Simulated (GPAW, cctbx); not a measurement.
## By hand: from a DFT structure factor to an extinction distance in ScPt3

ScPt3, Pm-3m (no. 221), a = 4.0059 Å, b = 4.0059 Å, c = 4.0059 Å, α = 90.00°, β = 90.00°, γ = 90.00°.

| atom | mult. | x | y | z |
| --- | --- | --- | --- | --- |
| Pt1 | 3 | 0 | 1/2 | 1/2 |
| Sc1 | 1 | 0 | 0 | 0 |

The structure was built from the Cu3Au structure type, with a starting volume within about 10 % of a database entry's, and then relaxed; it need not be the stable form.

A DFT run (GPAW, PBE, 450 eV, 6×6×6 k-points, Fermi–Dirac width 0.1 eV) gives the static X-ray structure factor of 010 as 54.624 e for the conventional cell; superposed free atoms give 54.760 e. **Problem.** Find the Fourier component V of the crystal potential and the two-beam extinction distance at 300 kV in both cases.

**1. Geometry**

The cell volume is Ω = 64.28 Å³ and d(010) = 4.0059 Å, so g = 1/d = 0.2496 Å⁻¹.

**2. The nuclei**

Electrons feel nuclei as well as electrons, so the nuclear charges are summed with the same phases.

Phase sums Σ exp(2πi h·x), turned so that the total is real and positive: Pt +1.000, Sc -1.000. Then F_Z = 78 × (+1.000) + 21 × (-1.000) = 57.00 e. The electron term has the same sign for this reflection.

**3. Mott–Bethe**

Poisson's equation, term by term, gives V = (e/4πε₀)(F_Z − F)/(πΩg²), with e/4πε₀ = 14.3996 V Å.

The prefactor is 14.3996 × 4.0059²/(π × 64.28) = 1.14418 V per electron. Free atoms: (57.00 − 54.760) × 1.14418 = 2.563 V. Crystal: (57.00 − 54.624) × 1.14418 = 2.719 V. F changes by -0.25 % and V by +6.1 %: the same 0.14 e is measured against F_Z − F = 2.2 e in place of F = 54.8 e.

**4. Extinction distance**

In the two-beam case ξ = 1/(λU) with U = 2γm₀eV/h², that is ξ = 150.41 V Å²/(γλV).

At 300 kV, λ = 0.01969 Å and γ = 1.5871. Free atoms: ξ = 1878 Å. Crystal: ξ = 1771 Å. The thickness fringes go as sin²(πt/ξ), so the two patterns slip by a quarter of a period when t|1/ξ₁ − 1/ξ₀| = 1/4, at t ≈ 773 nm. Thermal motion, absorption and many-beam coupling, left out here, change a real pattern.

**5. Answer**

V(010) is 2.72 V against 2.56 V, and ξ is 1771 against 1878 Å. Limits: static atoms, two beams.

Measured cost of the runs behind these results (ScPt3), on shared hosts:

| program | run | level | atoms | k-mesh | cutoff | hardware | wall time |
| --- | --- | --- | --- | --- | --- | --- | --- |
| GPAW | relaxation | PBE | 4 | 5×5×5 | 570 eV | 4 MPI ranks of Arm Neoverse N1 | 34 s |
| GPAW | SCF and density | PBE | 4 | 6×6×6 | 450 eV | 4 MPI ranks of Arm Neoverse N1 | 17 s |
| cctbx | structure factors | – | – | – | – | 1 thread of Arm Neoverse N1 | 0.44 s |

Each time is that of one step. Some steps read the files of earlier runs, which need not all be listed here.
